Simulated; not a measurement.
# WSSe/WSSe (multilayer of trigonal-prismatic sheets): band gap by G0W0 on LDA

Aim: the quasiparticle gap of WSSe/WSSe (multilayer of trigonal-prismatic sheets), starting from LDA.

Calculated with an electronic-structure code; LDA, then G0W0 on it, plane waves, PAW.

This is a report of a sequence of runs, with most program output left out.

**1. The structure**

The cell holds 6 atoms: 2 W, 2 S and 2 Se. Cell: a = 3.252 Å, b = 3.252 Å, c = 46.300 Å, α = 90.0°, β = 90.0°, γ = 120.0°. Regions: layer 1 (WSSe), 3 atoms (1 W, 1 S and 1 Se); layer 2 (WSSe), 3 atoms (1 W, 1 S and 1 Se). Vacuum lies along c.

Coordinates:

```cif
data_structure
_symmetry_space_group_name_H-M 'P 1'
_symmetry_Int_Tables_number 1
_cell_length_a 3.2525
_cell_length_b 3.2525
_cell_length_c 46.3000
_cell_angle_alpha 90.000
_cell_angle_beta 90.000
_cell_angle_gamma 120.000
_cell_volume 424.18
loop_
_atom_site_label
_atom_site_type_symbol
_atom_site_fract_x
_atom_site_fract_y
_atom_site_fract_z
_atom_site_occupancy
W1 W 0.33333 0.66667 0.43207 1
S2 S 0.66667 0.33333 0.46706 1
Se3 Se 0.66667 0.33333 0.39708 1
W4 W 0.66667 0.33333 0.56793 1
S5 S 0.33333 0.66667 0.60292 1
Se6 Se 0.33333 0.66667 0.53294 1
```

The start is a generated structure, not a measured one. Spin-orbit coupling is left out unless a step names it. The Coulomb interaction is cut off across the vacuum.

**2. Relaxing the structure**

Gaps follow bond lengths, so the structure is brought to rest first.

This step: DFT, LDA, plane waves, PAW; PAW set soft_1.

File input.yaml:

```yaml
crystal:
  lattice:
    - [3.2525, 0.0, 0.0]
    - [-1.62625, 2.8167476258, 0.0]
    - [0.0, 0.0, 46.3]
  atoms:
    - { symbol: W, position: [0.3333333333, 0.6666666667, 0.4320734341] }
    - { symbol: S, position: [0.6666666667, 0.3333333333, 0.467062635] }
    - { symbol: Se, position: [0.6666666667, 0.3333333333, 0.3970842333] }
    - { symbol: W, position: [0.6666666667, 0.3333333333, 0.5679265659] }
    - { symbol: S, position: [0.3333333333, 0.6666666667, 0.6029157667] }
    - { symbol: Se, position: [0.3333333333, 0.6666666667, 0.532937365] }
  periodic: [true, true, false]
kpoints:
  mp_grid: { grid: [9, 9, 1] }
hamiltonian:
  xc: lda
  pseudopotentials: { kind: paw, paw: { folder: soft_1 }, xc_functional: pbe }
scf:
  occupations: { method: fermi_dirac, width: 0.02 }
relax:
  f_tol: 0.01
  max_steps: 100
  cell: {}
```

Command:

```
$ dft run input.yaml --threads 3 --pin off --max-ram 92160MiB --backend cuda --events-out ev --progress --plain --runs-dir out --devices 1 --max-vram 13GiB
```

The job ended after 20 s (1 × NVIDIA H100 80GB HBM3 (shared by 6 runs) with 3 threads of AMD EPYC 7R13 (Zen 3), shared host; peak memory 1 GiB; 33 s of CPU time).

Step by step:

```
step  energy less that of the first step (eV)  largest force component (eV/Å)  volume (Å³)
   1                                   0.0000                          2.5106       424.18
   2                                  -0.2127                          1.4838       396.11
   3                                  -0.3213                          0.0559       409.63
   4                                  -0.3273                          0.1475       407.60
   5                                  -0.3285                          0.0106       406.78
   6                                  -0.3285                          0.0007       407.13
  7*                                  -0.3272                          0.0010       407.13
```

Relaxation steps marked * repeat the geometry before them on a plane-wave basis chosen anew for their cell, so energy and pressure can jump there.

Forces are held to the 6 operations that the run works with; a distortion that breaks them can't arise in this run.

```
cell as run  before  after  change
      a (Å)   3.252  3.186  -2.0 %
      b (Å)   3.252  3.186  -2.0 %
```

The atoms that moved most (Å, along periodic axes as changes of fractional coordinates times the final cell, across vacuum about the mean position):

```
atom     dx     dy      dz  length
  W1  0.000  0.000   0.084   0.084
  S5  0.000  0.000  -0.064   0.064
 Se6  0.000  0.000  -0.051   0.051
  W4  0.000  0.000   0.030   0.030
 Se3  0.000  0.000   0.007   0.007
  S2  0.000  0.000  -0.006   0.006
```

The relaxed structure:

```xyz
6
Lattice="3.1865 0.0000 0.0000 -1.5932 2.7596 0.0000 0.0000 0.0000 46.3000" Properties=species:S:1:pos:R:3
W     0.0000    1.8397   20.0894
S     1.5932    0.9199   21.6189
Se    1.5932    0.9199   18.3916
W     1.5932    0.9199   26.3250
S     0.0000    1.8397   27.8513
Se    0.0000    1.8397   24.6239
```

**3. Bands along the symmetry lines**

The cheap functional maps the bands first; the places of the edges decide which points the dearer methods must see.

The cell differs from the one that the last finished run ended in (c 46.300 → 42.100 Å).

File input.yaml:

```yaml
crystal:
  lattice:
    - [3.1864579694, 0.0, 0.0]
    - [-1.5932289847, 2.7595535496, 0.0]
    - [0.0, 0.0, 42.1]
  atoms:
    - { symbol: W, position: [0.3333333333, 0.6666666667, 0.4279792488] }
    - { symbol: S, position: [0.6666666667, 0.3333333333, 0.4643097238] }
    - { symbol: Se, position: [0.6666666667, 0.3333333333, 0.3876517876] }
    - { symbol: W, position: [0.6666666667, 0.3333333333, 0.576093483] }
    - { symbol: S, position: [0.3333333333, 0.6666666667, 0.6123482124] }
    - { symbol: Se, position: [0.3333333333, 0.6666666667, 0.535689296] }
  periodic: [true, true, false]
kpoints:
  mp_grid: { grid: [9, 9, 1] }
  band_path:
    path:
      - [0, 0, 0]
      - [0.5, 0, 0]
      - [0.3333333333333, 0.3333333333333, 0]
      - [0, 0, 0]
    npoints: 10
hamiltonian:
  xc: lda
  pseudopotentials: { kind: paw, paw: { folder: soft_1 }, xc_functional: pbe }
scf:
  occupations: { method: fermi_dirac, width: 0.02 }
  n_extra_bands: 6
output:
  eigenvalues: true
  forces: true
  stress: true
  write_density: true
  write_potential: true
  elf: true
  volumetric_format: npy
```

Run time: 7.5 s. Hardware: 1 × NVIDIA H100 80GB HBM3 (shared by 6 runs) with 3 threads; peak memory 1.1 GiB; 13 s of CPU time.

This step gave:

```
filled bands                    : 36
gap                             : 1.039 eV
valence top at                  : Γ
conduction bottom at            : k = (0.167, 0.167, 0.000)
least direct gap                : 1.287 eV
cell height                     : 42.1 Å
thickness between outer atoms   : 9.460 Å
ionisation potential (top face) : 5.906 eV
electron affinity (top face)    : 4.867 eV
```

The gap is indirect, with the least direct gap 0.25 eV higher.

The electronic bands at the labelled points (eV, zero at the top of the highest nominally filled band):

```
  point  band 33  band 34  band 35  band 36  band 37  band 38  band 39  band 40
      Γ    -1.33    -1.33    -0.70     0.00     2.35     2.35     2.65     2.65
halfway    -1.85    -1.67    -1.51    -0.97     1.34     1.91     2.03     2.54
      M    -1.67    -1.63    -1.03    -1.00     2.12     2.37     2.73     3.03
halfway    -2.76    -2.27    -1.10    -0.48     1.79     2.38     2.70     2.81
      K    -2.97    -2.45    -0.75    -0.14     1.15     1.76     2.17     3.09
halfway    -2.09    -1.50    -1.44    -0.82     1.04     1.72     1.98     2.40
      Γ    -1.33    -1.33    -0.70     0.00     2.35     2.35     2.65     2.65
```

Electrostatic potential energy in the ca plane at fractional y = 0.333, with atoms of S and Se and W within 0.2 Å of it. With pseudopotentials it is smooth inside the atoms' cores, unlike the true potential.

Ten even steps from '0' (-49 eV) to '9' (-1 eV), each cell a mean:
```
99999999999999999975567888874479999998874225
99999999999999999857856888720027999999840001
99999999999999999759975898611107999999830000
99999999999999999856756888730038999999851001
99999999999999999975567877875579999988875336
99999999999999999998888756788999999877888888
99999999999999999999998645789999999866789999
99999999999999999998888766788899999877888778
```
Columns run along c (16.0 Å, from fractional 0.22 to 0.60 of the cell; values clipped at the 3rd and 97th percentile), rows up along a (3.2 Å). Atoms in or near the plane, at fractional coordinates: S at (0.46, 0.67), Se at (0.39, 0.67), W at (0.58, 0.67).

ELF in the ca plane at fractional y = 0.333, with atoms of S and Se and W within 0.2 Å of it. It is the smooth field of the valence electrons, not physical close to the nuclei.

Ten even steps from '0' (0.00) to '9' (0.93), each cell a mean:
```
00000000000000247888776322588887301355423553
00000000000001478985367423674499610123236666
00000000000002479983146423650189710012246237
00000000000001368996467423675599610123336665
00000000000000136788776322478887202456533442
00000000000000001245543232235532015777653224
00000000000000000011221233112110026777764335
00000000000000012355653222245542014677652223
```
Columns run along c (16.0 Å, from fractional 0.22 to 0.60 of the cell), rows up along a (3.2 Å). Atoms in or near the plane, at fractional coordinates: S at (0.46, 0.67), Se at (0.39, 0.67), W at (0.58, 0.67).

**4. The quasiparticle correction**

Now the one-shot GW correction: screening in the RPA, then the self-energy of the levels asked for. This step takes PAW set soft_1 files.

This step: G0W0 on LDA, plane waves, PAW; PAW set soft_1.

input.yaml, the sections that differ from step 3:

```yaml
kpoints:
  mp_grid: { grid: [9, 9, 1] }
scf:
  occupations: { method: fixed }
  convergence: { dr2_threshold: 1.0e-10 }
gw:
  n_empty_bands: 492
  ecut_chi: 70.0
  qp_bands: [v2, c2]
  qp_kpoints: band_edges
  screening: { model: contour_deformation }
# crystal, hamiltonian: as in step 3
# output: removed
```

Run time: 76 s. Hardware: 1 × NVIDIA H100 80GB HBM3 (shared by 6 runs) with 3 threads; peak memory 2.6 GiB; 2.2 min of CPU time.

This step gave:

```
bands summed                                 : 528
plane waves in the screening matrix          : 489
q-points in the mesh                         : 81
G0W0 gap on the mesh                         : 1.714 eV
k of the valence top                         : 0, 0, 0
k of the conduction bottom                   : 0.1111, 0.2222, 0
starting gap on the mesh                     : 1.129 eV
Z at the valence top                         : 0.7493
Z at the conduction bottom                   : 0.7573
least direct G0W0 gap on the computed points : 1.948 eV
```

The gap on the mesh goes from 1.13 eV to 1.71 eV, a correction of +0.59 eV. Between the two edge states, bare exchange in place of the xc potential would open the gap by 4.81 eV, and correlation takes back 4.22 eV. The start differs from the 1.04 eV found before because this mesh misses an edge.

Limits: finite bands, cutoff and mesh; coarse mesh for a sheet; no spin-orbit coupling. v1 is the top filled band, c1 the lowest empty one. The levels before and after the correction (eV, zero at the valence-band top of each column):

```
           conduction bottom  valence top
Kohn-Sham               1.13         0.00
     G0W0               1.71         0.00
```

```
                        level  occupation  energy (eV)
Kohn-Sham                Γ v2           2       -0.702
Kohn-Sham                Γ v1           2        0.000
Kohn-Sham             Γ c1-c2           0        2.348
Kohn-Sham  (0.111 0.222 0) v2           2       -1.473
Kohn-Sham  (0.111 0.222 0) v1           2       -0.881
Kohn-Sham  (0.111 0.222 0) c1           0        1.129
Kohn-Sham  (0.111 0.222 0) c2           0        1.815
     G0W0                Γ v2           2       -0.819
     G0W0                Γ v1           2        0.000
     G0W0             Γ c1-c2           0        3.018
     G0W0  (0.111 0.222 0) v2           2       -1.569
     G0W0  (0.111 0.222 0) v1           2       -0.950
     G0W0  (0.111 0.222 0) c1           0        1.714
     G0W0  (0.111 0.222 0) c2           0        2.450
```

How the two edges are built up, in eV (the quasiparticle level is the starting level plus Σx plus Σc less Vxc):

```
 run               edge  start      Σx     Σc     Vxc     Z     QP
G0W0        valence top  -5.25  -18.93   0.70  -18.37  0.75  -5.10
G0W0  conduction bottom  -4.12  -13.30  -3.52  -17.55  0.76  -3.39
```

The mesh misses an edge: the LDA gap is 1.13 eV on it and 1.04 eV over path and its own mesh together. Taking the shift of +0.59 eV as rigid gives 1.62 eV for the zone.

**5. Spin-orbit coupling**

The many-body steps leave out spin-orbit coupling, so its effect is taken from a two-component run, with twice the bands.

This step: DFT, LDA with spin-orbit coupling, plane waves, PAW; PAW set soft_1.

Edit input.yaml of step 4 so:

```diff
@@ -15,13 +15,21 @@
   mp_grid: { grid: [9, 9, 1] }
+  band_path:
+    path:
+      - [0.0, 0.0, 0.0]
+      - [0.5, 0.0, 0.0]
+      - [0.3333333333, 0.3333333333, 0.0]
+      - [0.1666666667, 0.1666666667, 0.0]
+    npoints: 1
 hamiltonian:
   xc: lda
-  pseudopotentials: { kind: paw, paw: { folder: soft_1 }, xc_functional: pbe }
+  pseudopotentials: { kind: paw_fr, paw: { folder: soft_1 }, xc_functional: pbe }
 scf:
-  occupations: { method: fixed }
-  convergence: { dr2_threshold: 1.0e-10 }
-gw:
-  n_empty_bands: 492
-  ecut_chi: 70.0
-  qp_bands: [v2, c2]
-  qp_kpoints: band_edges
-  screening: { model: contour_deformation }
+  occupations: { method: fermi_dirac, width: 0.02 }
+  n_extra_bands: 12
+magnetization:
+  noncollinear: true
+  spin_orbit: true
+output:
+  eigenvalues: true
+  forces: true
+  stress: true
```

Run time: 10 s. Hardware: 1 × NVIDIA H100 80GB HBM3 (shared by 6 runs) with 3 threads; peak memory 1.1 GiB.

Numbers from this step:

```yaml
gap: 0.8696 eV
valence_top_at: K
conduction_bottom_at: k = (0.167, 0.167, 0.000)
least_direct_gap: 1.021 eV
cell_height: 42.1 Å
thickness_between_outer_atoms: 9.460 Å
ionisation_potential_top_face: 5.824 eV
electron_affinity_top_face: 4.954 eV
```

The gap stands −0.17 eV against LDA, and the valence top moves to (0.333, 0.333, 0.000).

With spin-orbit coupling the LDA gap goes from 1.039 eV to 0.870 eV, a change of −0.170 eV, read at the same corners and edge points and on the mesh. Added to the G0W0 gap, 1.625 eV (1.714 eV on the mesh, less 0.089 eV for edges off it), it gives 1.455 eV.

**6. What came out**

```json
{"LDA gap": "1.04 eV, indirect", "G0W0 gap on the mesh": "1.71 eV, from k = Γ to k = (0.111, 0.222, 0.000)", "G0W0 gap over the zone (rigid shift)": "1.62 eV", "with the spin-orbit change": "1.45 eV", "GW settings": "9×9×1 mesh, 492 empty bands, screening to 70 eV, PAW set soft_1 files", "known limits": "not at the basis limit; coarse mesh for a sheet"}
```

In words: The correction moves the gap on the mesh from 1.13 eV to 1.71 eV (+0.59 eV): the valence edge shifts by +0.15 eV and the conduction edge by +0.73 eV on the run's own scale; in a sheet such absolute shifts are far from their band limit. Z is 0.75 and 0.76 at the edges, as usual for well-defined quasiparticles. The GW step took 76 s, about 10 times the 7.5 s of the LDA step. The run is at finite bands, cutoff and mesh; with a second rung (232 bands and 38 eV gave 1.67 eV, 528 bands and 70 eV 1.71 eV), a line in one over the bands estimates the limit at 1.75 eV on this mesh. The coupling also moves a band edge to another k point, so its change of the gap does not carry over to G0W0 exactly. The mesh in the plane is coarse for a sheet; gap and any exciton binding can still move on denser ones.

[Paths, hosts, dates, memory and timing lines, banners, echoed tables and standing remarks are left out of the program output.]

[Logs are printed without paths, hosts, clocks, repeated set-up lines and the standing remarks that a program may print on its own settings, such as how far it seeks lower states.]

[Runs of the session that timed out or met a known fault of the program may be left out.]

[Cells called generated may have been cut or substituted from an entry of the Crystallography Open Database or the Materials Project.]

[Hosts, paths, dates, database ids (printed as entryN), source tags and the programs' standing remarks are cut or masked in the printed files.]
